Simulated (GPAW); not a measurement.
```cif
data_znc13
_symmetry_space_group_name_H-M 'P 1'
_symmetry_Int_Tables_number 1
_cell_length_a 9.0000
_cell_length_b 9.0000
_cell_length_c 16.6400
_cell_angle_alpha 90.000
_cell_angle_beta 90.000
_cell_angle_gamma 90.000
_cell_volume 1347.84
loop_
_atom_site_label
_atom_site_type_symbol
_atom_site_fract_x
_atom_site_fract_y
_atom_site_fract_z
_atom_site_occupancy
C1 C 0.50000 0.50000 0.03846 1
C2 C 0.50000 0.50000 0.11538 1
C3 C 0.50000 0.50000 0.19231 1
C4 C 0.50000 0.50000 0.26923 1
C5 C 0.50000 0.50000 0.34615 1
C6 C 0.50000 0.50000 0.42308 1
C7 C 0.50000 0.50000 0.50000 1
Zn8 Zn 0.69544 0.50000 0.50000 1
C9 C 0.50000 0.50000 0.57692 1
C10 C 0.50000 0.50000 0.65385 1
C11 C 0.50000 0.50000 0.73077 1
C12 C 0.50000 0.50000 0.80769 1
C13 C 0.50000 0.50000 0.88462 1
C14 C 0.50000 0.50000 0.96154 1
_calc_subject 'A C chain with a Zn atom on top of one atom: transmission at several levels'
_calc_method 'GPAW LCAO, PAW setups; Landauer transmission from Green's functions with principal layers (ASE), zero bias (and 1 further level or step)'
_calc_program 'GPAW 26.7.0'
_calc_settings_of_one_run 'DZP basis, PBE, grid spacing 0.2 Å, smearing width 0.1 eV, energies (-2, 2, 0.05) eV, broadening 0.0001 eV, 1×1×5 SCF mesh, 22 k-points along the leads, period 5.12 Å, temperature 200 K, bias (0.1, 0.2, 0.5, 1, 1.5, 2) V'
_calc_cost '6 runs, 3.4 min in all on 1 thread of Arm Neoverse V1, shared host (the runs of this entry)'
_calc_notes 'The geometry was built from estimated bond lengths and not relaxed, so the numbers describe this model structure. The currents use the zero-bias T(E) throughout, which holds only while the bias is small against the distance to the nearest feature.'
_calc_conductance '1.24 G₀'
_calc_transmission_at_the_fermi_level_mean_of_the_spins '1.16'
_calc_thermopower '-14.8 μV/K'
```

[Logs are printed without paths, hosts, clocks, repeated set-up lines and the standing remarks that a program may print on its own settings, such as how far it seeks lower states.]

[Hosts, paths, dates, database ids (printed as entryN), source tags and the programs' standing remarks are cut or masked in the printed files.]
